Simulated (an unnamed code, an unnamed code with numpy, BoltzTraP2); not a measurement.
# Band extrema and thermoelectric coefficients of Ca2SeO (invented, started as CuAu-ordered zincblende), part 2 of 2

Aim: where do the bands of Ca2SeO (invented, started as CuAu-ordered zincblende) have their extrema, how heavy are electrons and holes, and what Seebeck coefficient follows?

unnamed code; DFT PBEsol, scalar-relativistic, plane waves, PAW.

So far, gap on the ground-state mesh (eV): step 2 (a first look on a coarse mesh) 2.17; step 3 (relaxing cell and atoms, k-mesh 6×6×4) 1.83; step 4 (relaxing cell and atoms, k-mesh 6×6×8, smearing width 0.02 eV) 1.83; step 7 (k-mesh 6×6×8, smearing width 0.01 eV, other band count) 1.83.

### Step 8. Boltzmann transport at constant relaxation time

The bands are interpolated by star functions and summed on a fine mesh. With rigid bands and one relaxation time τ, the Seebeck coefficient is free of τ and the conductivities scale with it.

This step: DFT PBEsol, scalar-relativistic, plane waves, PAW (unnamed code with numpy post-processing).

Numbers from this step:

```
hole density-of-states mass at 300 K     : 0.801 m_e, all valleys
electron density-of-states mass at 300 K : 0.461 m_e, all valleys; rough where light
gap used                                 : 1.827 eV
```

Rigid bands, constant relaxation time; rows that the mesh does not resolve are left out; y agrees with x. Transport, by row, the first 40 of 48 rows:

```csv
T (K),"doping (cm^-3, + holes)",mu - E_VBM (eV),S x (uV/K),S z (uV/K),sigma/tau x (1/(Ω m s)),sigma/tau z (1/(Ω m s)),kappa_e/tau x (W/(m K s)),kappa_e/tau z (W/(m K s)),S² sigma/tau x (W/(m K² s)),S² sigma/tau z (W/(m K² s)),"R_H, B along z (cm³/C)",Lorenz number (1e-8 V²/K²),conductivity mass (m_e),minority/majority carriers,mean S with tau ~ 1/DOS (uV/K)
300,-1.00e21,2.452,-17.3,-17.1,2.60e19,9.74e19,1.89e14,7.14e14,7.76e9,2.85e10,-0.00614,2.44,0.565,1.20e-43,-6.4
300,-3.00e20,2.139,-35.7,-33.3,9.11e18,3.60e19,6.53e13,2.57e14,1.16e10,3.99e10,-0.0208,2.39,0.468,7.00e-38,-16.5
300,-1.00e20,1.984,-66.3,-64.1,3.31e18,1.38e19,2.26e13,9.37e13,1.46e10,5.66e10,-0.0625,2.27,0.415,8.30e-35,-37.5
300,-3.00e19,1.893,-127.8,-125.9,1.05e18,4.47e18,6.53e12,2.75e13,1.71e10,7.08e10,-0.208,2.06,0.386,9.40e-33,-89.3
300,-1.00e19,1.845,-204.9,-203.3,3.57e17,1.53e18,2.09e12,8.81e12,1.50e10,6.34e10,-0.625,1.93,0.376,1.90e-31,-161.2
300,-3.00e18,1.806,-301.5,-300.6,1.08e17,4.65e17,6.13e11,2.57e12,9.85e9,4.20e10,-2.08,1.86,0.372,2.80e-30,-255.3
300,-1.00e18,1.775,-394.1,-393.5,3.62e16,1.55e17,2.03e11,8.48e11,5.62e9,2.40e10,-6.24,1.83,0.371,2.70e-29,-347.1
300,-1.00e17,1.715,-591.5,-591.1,3.63e15,1.55e16,2.02e10,8.43e10,1.27e9,5.43e9,-62.4,1.82,0.371,2.80e-27,-544.2
300,1.00e17,0.1342,677.5,647.5,2.16e15,5.86e15,1.43e10,2.75e10,9.93e8,2.46e9,63.7,1.83,0.83,2.80e-27,590.8
300,1.00e18,0.0743,479.8,449.6,2.16e16,5.84e16,1.43e11,2.74e11,4.97e9,1.18e10,6.37,1.84,0.832,2.80e-29,393.1
300,3.00e18,0.0451,386.6,356,6.46e16,1.74e17,4.28e11,8.20e11,9.65e9,2.20e10,2.12,1.85,0.838,3.00e-30,300
300,1.00e19,0.0111,287.8,256.1,2.13e17,5.60e17,1.43e12,2.71e12,1.76e10,3.68e10,0.637,1.88,0.857,2.40e-31,201.5
300,3.00e19,-0.0249,205.5,171.3,6.23e17,1.55e18,4.33e12,7.86e12,2.63e10,4.54e10,0.212,1.97,0.908,2.00e-32,119.8
300,1.00e20,-0.0776,134.1,94.3,1.96e18,4.08e18,1.50e13,2.36e13,3.52e10,3.63e10,0.0639,2.23,1.06,7.80e-34,48.2
300,3.00e20,-0.1467,102.9,53.7,5.38e18,7.86e18,4.76e13,5.69e13,5.69e10,2.26e10,0.0219,2.73,1.36,1.80e-35,3.8
300,1.00e21,-0.2371,96.9,58.4,1.76e19,1.48e19,1.36e14,1.15e14,1.65e11,5.05e10,0.00815,2.58,1.69,1.60e-37,-5.7
600,-1.00e21,2.447,-34.4,-34.6,2.58e19,9.71e19,3.68e14,1.40e15,3.07e10,1.16e11,-0.00614,2.39,0.568,2.10e-22,-13
600,-3.00e20,2.131,-69.6,-65.5,9.00e18,3.54e19,1.23e14,4.80e14,4.36e10,1.52e11,-0.0208,2.26,0.475,3.20e-19,-35.1
600,-1.00e20,1.969,-122.9,-118.7,3.23e18,1.33e19,4.09e13,1.64e14,4.88e10,1.87e11,-0.0626,2.07,0.428,2.20e-17,-78.6
600,-3.00e19,1.862,-205.3,-201.6,1.01e18,4.23e18,1.19e13,4.82e13,4.26e10,1.72e11,-0.209,1.92,0.406,5.90e-16,-155.2
600,-1.00e19,1.791,-292.8,-289.3,3.41e17,1.44e18,3.89e12,1.58e13,2.93e10,1.20e11,-0.626,1.86,0.399,6.90e-15,-240.4
600,-3.00e18,1.723,-393.9,-390.5,1.03e17,4.34e17,1.16e12,4.72e12,1.60e10,6.62e10,-2.09,1.83,0.396,8.50e-14,-340.6
600,-1.00e18,1.665,-487.8,-484.4,3.44e16,1.45e17,3.85e11,1.57e12,8.17e9,3.40e10,-6.26,1.82,0.396,7.90e-13,-434.2
600,-1.00e17,1.545,-685.8,-682.5,3.44e15,1.45e16,3.85e10,1.57e11,1.62e9,6.76e9,-62.6,1.82,0.395,8.00e-11,-632.2
600,1.00e17,0.3429,847.3,766.1,1.88e15,3.35e15,3.61e10,3.52e10,1.35e9,1.96e9,69.6,2.52,1.19,8.00e-11,697.5
600,1.00e18,0.2237,649.1,567.9,1.88e16,3.34e16,3.61e11,3.52e11,7.93e9,1.08e10,6.96,2.52,1.19,7.90e-13,499.3
600,3.00e18,0.1666,555.1,473.7,5.64e16,9.97e16,1.08e12,1.05e12,1.74e10,2.24e10,2.32,2.52,1.19,8.80e-14,405.1
600,1.00e19,0.1033,453.4,371.7,1.88e17,3.27e17,3.60e12,3.49e12,3.85e10,4.52e10,0.698,2.54,1.2,7.70e-15,302.8
600,3.00e19,0.0434,364.4,281.8,5.58e17,9.39e17,1.07e13,1.03e13,7.41e10,7.45e10,0.234,2.57,1.23,8.10e-16,212.1
600,1.00e20,-0.028,278,193.2,1.82e18,2.74e18,3.47e13,3.24e13,1.40e11,1.02e11,0.0716,2.66,1.33,6.10e-17,120.4
600,3.00e20,-0.1041,218.1,133.8,5.24e18,6.24e18,9.49e13,8.29e13,2.49e11,1.12e11,0.0252,2.72,1.52,4.70e-18,51.8
600,1.00e21,-0.2022,167.6,100.1,1.67e19,1.32e19,2.49e14,1.77e14,4.68e11,1.33e11,0.0085,2.42,1.82,2.10e-19,8.1
900,-1.00e21,2.439,-51.1,-51.5,2.55e19,9.63e19,5.25e14,2.02e15,6.66e10,2.55e11,-0.00612,2.31,0.574,5.00e-15,-19.7
900,-3.00e20,2.116,-100.3,-95.9,8.84e18,3.46e19,1.71e14,6.71e14,8.89e10,3.18e11,-0.0208,2.15,0.485,1.10e-12,-55.7
900,-1.00e20,1.942,-166.7,-161.5,3.14e18,1.27e19,5.69e13,2.25e14,8.73e10,3.32e11,-0.0627,1.98,0.445,3.00e-11,-114.2
900,-3.00e19,1.812,-257.5,-252.4,9.71e17,3.99e18,1.68e13,6.67e13,6.44e10,2.54e11,-0.209,1.88,0.427,5.40e-10,-201.2
900,-1.00e19,1.716,-348,-343,3.27e17,1.35e18,5.56e12,2.21e13,3.96e10,1.59e11,-0.627,1.84,0.422,5.60e-9,-290.5
900,-3.00e18,1.619,-450.2,-445.3,9.85e16,4.07e17,1.66e12,6.62e12,2.00e10,8.07e10,-2.09,1.83,0.42,6.50e-8,-392.3
900,-1.00e18,1.532,-544.5,-539.5,3.28e16,1.36e17,5.54e11,2.20e12,9.74e9,3.96e10,-6.27,1.82,0.419,5.90e-7,-486.4
900,-1.00e17,1.353,-742.6,-737.7,3.29e15,1.36e16,5.59e10,2.21e11,1.81e9,7.40e9,-62.7,1.83,0.419,6.00e-5,-684.5
```

Mean of the diagonal. The Seebeck coefficient by p-type doping:

```csv
p-type doping (cm^-3),300 K (μV/K),600 K (μV/K),900 K (μV/K)
1.0e17,668,820,932
1.0e18,470,622,734
3.0e18,376,528,640
1.0e19,277,426,537
3.0e19,194,337,444
1.0e20,121,250,347
3.0e20,86.5,190,267
1.0e21,84.1,145,193
```

The density of states has structure finer than the step of the table below, so its rows give means over 0.2 eV, whole bins alone (the curve runs from -1.5 to 3.32 eV). Peaks (eV: height): -0.82: 4.76, -0.54: 6.77.

Table of density of states by energy, zero at the valence-band maximum; means over each step:

```csv
energy (eV),density of states (states/eV/cell)
-1.4,7.48
-1.2,4.29
-1.0,3.73
-0.8,4.32
-0.6,5.22
-0.4,4.08
-0.2,0.743
0.0,0.0505
0.2,0
0.4,0
0.6,0
0.8,0
1.0,0
1.2,0
1.4,0
1.6,0
1.8,0.0116
2.0,0.0856
2.2,0.152
2.4,0.219
2.6,0.293
2.8,0.395
3.0,0.553
3.2,0.813
```

Settings: bands on 12×12×14 points, 1445 star functions (5 a point), sums on 70×70×81; no shift of the gap.

The thermal density-of-states mass of electrons, 0.46 mₑ, agrees with 0.46 mₑ from the curvature and the valley count.

### Step 9. The same bands in BoltzTraP2

BoltzTraP2 reads the same dense bands, as an independent check.

This step: DFT PBEsol, scalar-relativistic, plane waves, PAW; rigid bands, constant relaxation time (BoltzTraP2 26.3.1).

Started as:

```bash
$ btp2 -vv -n 2 interpolate -m 5 -e -0.1 -E 0.1 boltztrap.boltztrap
$ btp2 -vv -n 2 integrate interpolation.bt2 200:900:200
```

It took 5 s on 2 threads of Intel Xeon Platinum 8488C (Sapphire Rapids), shared host; peak memory 0.57 GiB.

Resolved: 1.6 or more steps of the interpolation mesh to the thermal or Fermi wavevector, and some 400 points in the thermal shell; interpolated between the rows of .condtens and .halltens to the stated doping; y agrees with x. Transport, by row, the first 40 of 48 rows:

```csv
T (K),"doping (cm^-3, + holes)",mu - E_VBM (eV),S x (uV/K),S z (uV/K),sigma/tau x (1/(Ω m s)),sigma/tau z (1/(Ω m s)),kappa_e/tau x (W/(m K s)),kappa_e/tau z (W/(m K s)),"R_H xyz, B along z (cm³/C)",resolved by the mesh
200,-1.00e21,2.454,-25.1,-10.7,2.56e19,9.21e19,1.30e14,4.92e14,-0.00628,no
200,-3.00e20,2.142,-25.6,-39.4,8.86e18,3.54e19,4.54e13,1.70e14,-0.0213,no
200,-1.00e20,1.99,-45.1,-63.5,3.39e18,1.48e19,1.61e13,6.05e13,-0.0612,no
200,-3.00e19,1.899,-89.4,-58.6,1.05e18,5.25e18,4.34e12,1.74e13,-0.212,no
200,-1.00e19,1.857,-157.4,-194.8,3.70e17,1.68e18,1.49e12,3.10e12,-0.61,no
200,-1.00e18,1.802,-331.3,-456.8,3.52e16,9.20e16,1.53e11,1.46e11,-6.56,no
200,1.00e18,0.0365,409.6,412.4,2.37e16,6.81e16,9.28e10,1.69e11,6.13,no
200,1.00e19,-0.0081,222.5,205.9,2.28e17,6.90e17,9.24e11,2.01e12,0.618,no
200,3.00e19,-0.0366,147.3,120.4,6.42e17,1.78e18,2.76e12,7.06e12,0.212,no
200,1.00e20,-0.0852,89.5,57,1.93e18,4.71e18,9.56e12,1.65e13,0.0656,no
200,3.00e20,-0.1546,61.5,34,5.49e18,8.51e18,2.83e13,3.57e13,0.0206,no
200,1.00e21,-0.2439,68.1,42.2,1.78e19,1.53e19,8.93e13,7.61e13,0.00808,yes
400,-1.00e21,2.451,-24.9,-20.4,2.61e19,9.59e19,2.50e14,9.65e14,-0.00613,yes
400,-3.00e20,2.137,-47.1,-48.4,9.02e18,3.56e19,8.64e13,3.36e14,-0.0209,no
400,-1.00e20,1.982,-89.1,-90.7,3.31e18,1.39e19,2.90e13,1.13e14,-0.062,no
400,-3.00e19,1.885,-157.9,-147.3,1.02e18,4.46e18,8.45e12,3.68e13,-0.211,no
400,-1.00e19,1.83,-239.3,-240.5,3.49e17,1.52e18,2.74e12,9.98e12,-0.631,no
400,-1.00e18,1.742,-430.5,-447.5,3.50e16,1.43e17,2.71e11,8.43e11,-6.34,no
400,1.00e18,0.1183,536.9,491.8,2.05e16,4.95e16,2.14e11,3.00e11,6.46,yes
400,1.00e19,0.0362,343.5,295.7,2.03e17,4.80e17,2.16e12,3.03e12,0.648,yes
400,3.00e19,-0.0073,258.8,207.2,5.96e17,1.34e18,6.53e12,9.04e12,0.217,yes
400,1.00e20,-0.0656,184.1,125,1.90e18,3.64e18,2.22e13,2.83e13,0.0662,no
400,3.00e20,-0.1358,144.9,81.7,5.40e18,7.37e18,6.63e13,7.13e13,0.023,yes
400,1.00e21,-0.2276,122.3,72.8,1.74e19,1.46e19,1.81e14,1.45e14,0.00825,yes
600,-1.00e21,2.447,-35,-33.7,2.59e19,9.66e19,3.67e14,1.41e15,-0.00612,yes
600,-3.00e20,2.131,-69.4,-66.2,8.99e18,3.53e19,1.23e14,4.82e14,-0.0208,no
600,-1.00e20,1.97,-124,-120.2,3.24e18,1.34e19,4.05e13,1.62e14,-0.0623,no
600,-3.00e19,1.862,-206.3,-200.7,1.00e18,4.25e18,1.19e13,4.92e13,-0.21,yes
600,-1.00e19,1.791,-293.2,-290.2,3.39e17,1.44e18,3.92e12,1.55e13,-0.631,yes
600,-1.00e18,1.665,-487.7,-488.4,3.41e16,1.43e17,3.90e11,1.48e12,-6.32,yes
600,1.00e18,0.2238,649,567,1.88e16,3.36e16,3.60e11,3.53e11,6.98,yes
600,1.00e19,0.1033,453.5,370.6,1.87e17,3.29e17,3.60e12,3.51e12,0.7,yes
600,3.00e19,0.0435,364.7,280.6,5.56e17,9.45e17,1.07e13,1.04e13,0.235,yes
600,1.00e20,-0.028,278.6,192.3,1.81e18,2.74e18,3.46e13,3.27e13,0.0719,yes
600,3.00e20,-0.1041,218.5,133.9,5.24e18,6.23e18,9.45e13,8.33e13,0.0252,yes
600,1.00e21,-0.2021,167.4,100.1,1.67e19,1.33e19,2.49e14,1.76e14,0.00849,yes
800,-1.00e21,2.442,-45.9,-45.8,2.57e19,9.65e19,4.75e14,1.83e15,-0.00611,yes
800,-3.00e20,2.122,-90.3,-86,8.90e18,3.49e19,1.56e14,6.12e14,-0.0208,yes
800,-1.00e20,1.953,-153.9,-148.6,3.18e18,1.30e19,5.14e13,2.05e14,-0.0625,no
800,-3.00e19,1.831,-242.8,-237.2,9.81e17,4.09e18,1.52e13,6.10e13,-0.21,yes
```

Where its mesh resolves the carriers it lies within 2 µV/K of the own sums, in the mean over directions.

### Step 10. Transport again, with the gap or the interpolation changed

Another number of star functions tests whether the interpolation has settled.

This step: DFT PBEsol, scalar-relativistic, plane waves, PAW (unnamed code with numpy post-processing).

This step gave:

| Quantity | Value |
| --- | --- |
| hole density-of-states mass at 300 K | 0.81 m_e, all valleys |
| electron density-of-states mass at 300 K | 0.465 m_e, all valleys; rough where light |

Mean of the diagonal. The Seebeck coefficient by n-type doping:

```csv
n-type doping (cm^-3),300 K (μV/K),600 K (μV/K),900 K (μV/K)
1.0e17,-592,-684,-741
1.0e18,-394,-486,-543
3.0e18,-301,-392,-448
1.0e19,-204,-291,-346
3.0e19,-,-204,-256
1.0e20,-65.1,-121,-165
3.0e20,-34.8,-68.1,-98.7
1.0e21,-17.9,-34.6,-51.3
```

Mean of the diagonal. The Seebeck coefficient by p-type doping:

```csv
p-type doping (cm^-3),300 K (μV/K),600 K (μV/K),900 K (μV/K)
1.0e17,666,820,932
1.0e18,468,622,734
3.0e18,375,528,640
1.0e19,276,426,537
3.0e19,193,337,444
1.0e20,121,250,347
3.0e20,86.6,190,267
1.0e21,84.1,145,193
```

Settings: bands on 12×12×14 points, 619 star functions (2 a point), sums on 50×50×60; no shift of the gap.

For p-type 1e18 cm⁻³ at 900 K the Seebeck coefficient goes from 734 to 734 µV/K.

### Step 11. Results

```
gap                                                      : 1.827 eV, direct
valence-band maximum                                     : Γ
conduction-band minimum                                  : Γ
electron masses (mₑ)                                     : 0.179, 0.734, 0.734
hole masses (mₑ)                                         : 0.261, 1.04, 1.04
Seebeck coefficient at 300 K, n-type 1e19 cm⁻³ (x, y, z) : -205, -205, -203 µV/K
Seebeck coefficient at 300 K, p-type 1e19 cm⁻³ (x, y, z) : 288, 288, 256 µV/K
```

Ca2SeO (invented, started as CuAu-ordered zincblende) has a direct gap of 1.83 eV at this level, from Γ to Γ, with conductivity masses of 0.36 mₑ (from the curvature) for electrons and 0.52 mₑ for holes. The conduction valley is strongly anisotropic: its heaviest mass is 4.1 times its lightest. At 1e20 cm⁻³ and 300 K the power factor over τ is larger for holes, by a factor of 1.2; equal relaxation times are assumed, which favours heavy bands. BoltzTraP2 and the finer own interpolation differ by 0 µV/K in the median over 10 shared points, 1 at most. Between 1e17 and 1e18 cm⁻³ the Seebeck coefficient of holes falls by 198 µV/K, the (k/e) ln 10 = 198 µV/K a decade of a non-degenerate gas. Semilocal functionals usually give gaps that are too small, and light masses that are too light along with them. Spin–orbit coupling is left out, which can shift and split bands of the heavier elements. The structure was built on a prototype and is not known to exist; its stability against other structures was not tested.

[Launcher and loader lines and one remark on files are left out of these logs.]

[Logs are printed without paths, hosts, clocks, repeated set-up lines and the standing remarks that a program may print on its own settings, such as how far it seeks lower states.]

[Hosts, paths, dates, database ids (printed as entryN), source tags and the programs' standing remarks are cut or masked in the printed files.]
